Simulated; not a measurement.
# B on Ru(0001): change of the work function, part 2 of 2

Aim: the work function of Ru(0001) at several coverages of B (fcc site), and the dipole that each adsorbate carries.

Plane-wave DFT, PBE, built-in PAW.

So far, work function, upper face (eV): step 2 (the clean slab) 5.05; step 3 (37 atoms, coverage 0.111 ML, cell 3x3) 5.18; step 4 (17 atoms, coverage 0.25 ML, cell 2x2) 5.31.

## (5) Adsorbate added, k-mesh 6×6×1, coverage 0.5 ML

System of this step: B/Ru(0001). The cell holds 18 atoms: 16 Ru and 2 B. Its edges and angles: a = 5.400 Å, b = 5.400 Å, c = 26.165 Å, α = 90.0°, β = 90.0°, γ = 60.0°. Vacuum lies along c.

The input, input.yaml:

```yaml
crystal:
  lattice:
    - [5.4, 0.0, 0.0]
    - [2.7, 4.6765371804, 0.0]
    - [0.0, 0.0, 26.1651685154]
  atoms:
    - { symbol: Ru, position: [0.3333333333, 0.3333333333, 0.3439687382] }
    - { symbol: Ru, position: [0.0, 0.0, 0.4256957105] }
    - { symbol: Ru, position: [0.3333333333, 0.3333333333, 0.5081636965] }
    - { symbol: Ru, position: [0.0, 0.0, 0.5878543165] }
    - { symbol: Ru, position: [0.3333333333, 0.8333333333, 0.3439687382] }
    - { symbol: Ru, position: [0.0, 0.5, 0.4256957105] }
    - { symbol: Ru, position: [0.3333333333, 0.8333333333, 0.5081636965] }
    - { symbol: Ru, position: [0.0, 0.5, 0.5878543165] }
    - { symbol: Ru, position: [0.8333333333, 0.3333333333, 0.3439687382] }
    - { symbol: Ru, position: [0.5, 0.0, 0.4256957105] }
    - { symbol: Ru, position: [0.8333333333, 0.3333333333, 0.5081636965] }
    - { symbol: Ru, position: [0.5, 0.0, 0.5878543165] }
    - { symbol: Ru, position: [0.8333333333, 0.8333333333, 0.3439687382] }
    - { symbol: Ru, position: [0.5, 0.5, 0.4256957105] }
    - { symbol: Ru, position: [0.8333333333, 0.8333333333, 0.5081636965] }
    - { symbol: Ru, position: [0.5, 0.5, 0.5878543165] }
    - { symbol: B, position: [0.1666666667, 0.1666666667, 0.6560312618] }
    - { symbol: B, position: [0.6666666667, 0.1666666667, 0.6560312618] }
kpoints:
  mp_grid: { grid: [6, 6, 1] }
hamiltonian:
  xc: pbe
scf:
  occupations: { method: fermi_dirac, width: 0.1 }
  convergence: { dr2_threshold: 1.0e-08 }
efield:
  axis: 3
  dipole_correction: true
  ramp_position: 0.97
  ramp_width: 0.06
relax:
  f_tol: 0.02
  max_steps: 60
  constraints: [{ sites: [0, 1, 4, 5, 8, 9, 12, 13] }]
output:
  dos: { projected: true, e_range: [-8, 4] }
  write_potential: true
  write_density: true
  volumetric_format: npy
  elf: true
```

On the command line:

```sh
$ dft run input.yaml --threads 4 --pin off --max-ram 16384MiB --backend cpu --events-out ev --progress --plain --runs-dir out
```

It took 4.9 min on 4 threads of Arm Neoverse V1, shared host; peak memory 2.9 GiB; 19 min of CPU time.

Relaxation path:

```csv
step,energy less that of the first step (eV),largest force component (eV/Å)
1,0.0000,2.8053
2,-1.5131,1.9989
3,-1.9742,0.7043
4,-2.0132,0.2071
5,-2.0330,0.0370
6,-2.0333,0.0150
```

The run keeps the 4 symmetry operations that it works with, so distortions that break them were not tested.

The atoms that moved most (Å):

```csv
atom,dx,dy,dz,length
B18,0.000,0.031,-0.419,0.420
B17,0.000,0.031,-0.419,0.420
Ru4,0.000,-0.069,0.102,0.123
Ru12,0.000,-0.069,0.102,0.123
Ru16,0.000,0.005,0.077,0.077
Ru8,0.000,0.005,0.077,0.077
Ru7,0.000,0.000,-0.071,0.071
Ru15,0.000,0.000,-0.071,0.071
```

Final coordinates:

```xyz
18
Lattice="5.4000 0.0000 0.0000 2.7000 4.6765 0.0000 0.0000 0.0000 26.1652" Properties=species:S:1:pos:R:3
Ru    2.7000    1.5588    9.0000
Ru    0.0000    0.0000   11.1384
Ru    2.7000    1.5690   13.3035
Ru    0.0000   -0.0692   15.4832
Ru    4.0500    3.8971    9.0000
Ru    1.3500    2.3383   11.1384
Ru    4.0500    3.8968   13.2255
Ru    1.3500    2.3435   15.4579
Ru    5.4000    1.5588    9.0000
Ru    2.7000    0.0000   11.1384
Ru    5.4000    1.5690   13.3035
Ru    2.7000   -0.0692   15.4832
Ru    6.7500    3.8971    9.0000
Ru    4.0500    2.3383   11.1384
Ru    6.7500    3.8968   13.2255
Ru    4.0500    2.3435   15.4579
B     1.3500    0.8101   16.7464
B     4.0500    0.8101   16.7464
```

The relaxation took 6 steps and lowered the energy by 2.0 eV; the largest force on the free atoms ends at 0.015 eV/Å.

The covered face has 5.10 eV, +0.06 eV against the clean one; the bare back face has moved by -0.03 eV, a measure of how thin the slab is.

## (6) Adsorbate added, k-mesh 12×12×1, coverage 1 ML

System of this step: B/Ru(0001). The cell holds 5 atoms: 4 Ru and 1 B. Cell: a = 2.700 Å, b = 2.700 Å, c = 26.165 Å, α = 90.0°, β = 90.0°, γ = 60.0°. Vacuum lies along c.

input.yaml, the sections that differ from step 5:

```yaml
crystal:
  lattice:
    - [2.7, 0.0, 0.0]
    - [1.35, 2.3382685902, 0.0]
    - [0.0, 0.0, 26.1651685154]
  atoms:
    - { symbol: Ru, position: [0.6666666667, 0.6666666667, 0.3439687382] }
    - { symbol: Ru, position: [0.0, 0.0, 0.4256957105] }
    - { symbol: Ru, position: [0.6666666667, 0.6666666667, 0.5081636965] }
    - { symbol: Ru, position: [0.0, 0.0, 0.5878543165] }
    - { symbol: B, position: [0.3333333333, 0.3333333333, 0.6560312618] }
kpoints:
  mp_grid: { grid: [12, 12, 1] }
relax:
  f_tol: 0.02
  max_steps: 60
  constraints: [{ sites: [0, 1] }]
output:
  write_potential: true
  write_density: true
  volumetric_format: npy
# hamiltonian, scf, efield: as in step 5
```

It took 23 s on 4 threads; peak memory 0.49 GiB.

Relaxation path:

```csv
step,energy less that of the first step (eV),largest force component (eV/Å)
1,0.0000,2.9248
2,-0.5136,1.7576
3,-0.7573,0.7048
4,-0.7715,0.3451
5,-0.7779,0.0815
6,-0.7784,0.0043
```

Forces are held to the 6 operations that the run works with; a distortion that breaks them can't arise in this run.

The atoms that moved most (Å):

```csv
atom,dx,dy,dz,length
B5,0.000,0.000,-0.290,0.290
Ru4,0.000,0.000,0.221,0.221
Ru3,0.000,0.000,-0.049,0.049
```

The relaxed structure:

```xyz
5
Lattice="2.7000 0.0000 0.0000 1.3500 2.3383 0.0000 0.0000 0.0000 26.1652" Properties=species:S:1:pos:R:3
Ru    2.7000    1.5588    9.0000
Ru    0.0000    0.0000   11.1384
Ru    2.7000    1.5588   13.2472
Ru    0.0000    0.0000   15.6019
B     1.3500    0.7794   16.8753
```

The relaxation took 6 steps and lowered the energy by 0.78 eV; the largest force on the free atoms ends at 0.0043 eV/Å.

The covered face has 4.00 eV, -1.05 eV against the clean one; the bare back face has moved by +0.01 eV, a measure of how thin the slab is.

## (7) Work function against coverage

This step: plane-wave DFT, PBE, built-in PAW; work function against coverage.

The runs are now put side by side.

This step gave:

```
work function of the clean face     : 5.046 eV
largest change of the work function : -1.048 eV
```

Work function of the covered face against coverage:

```csv
coverage (adsorbates/nm²),work function of the covered face (eV)
0.00,5.05
1.76,5.18
3.96,5.31
7.92,5.10
15.84,4.00
```

The dipole per adsorbate comes from the change of the cell's dipole. Coverage, by row:

```csv
coverage (1/nm²),coverage (ML),work function (eV),change (eV),"dipole per adsorbate, positive end outwards (debye)",mean height of the added atoms over the highest substrate atom (Å)
1.76,0.1111,5.182,0.1363,-0.201,1.211
3.96,0.25,5.307,0.2611,-0.181,1.237
7.92,0.5,5.104,0.05816,-0.029,1.263
15.84,1,3.998,-1.048,0.177,1.273
```

## (8) What came out

```yaml
work_function_of_the_clean_face: 5.05 eV
work_function_at_0p11_ml: 5.18 eV
work_function_at_0p25_ml: 5.31 eV
work_function_at_0p5_ml: 5.10 eV
work_function_at_1_ml: 4.00 eV
dipole_per_adsorbate_at_0p11_ml_positive_end_outwards: -0.20 D
```

In words: At the lowest coverage B changes the work function of Ru(0001) by under 0.15 eV, within the error of so thin a slab; the largest change, -1.05 eV, comes at higher coverage. The slab has 4 layers, at the tabulated experimental lattice constant, one starting site was run, and quantum-size effects of a slab this thin can reach one or two tenths of an eV.

[Logs are printed without paths, hosts, clocks, repeated set-up lines and the standing remarks that a program may print on its own settings, such as how far it seeks lower states.]

[Hosts, paths, dates, database ids (printed as entryN), source tags and the programs' standing remarks are cut or masked in the printed files.]

[Maps of the electrostatic potential energy from the program leave out the sawtooth potential of an applied field or a dipole correction, so their vacuum need not be flat; planar profiles and work functions include it.]
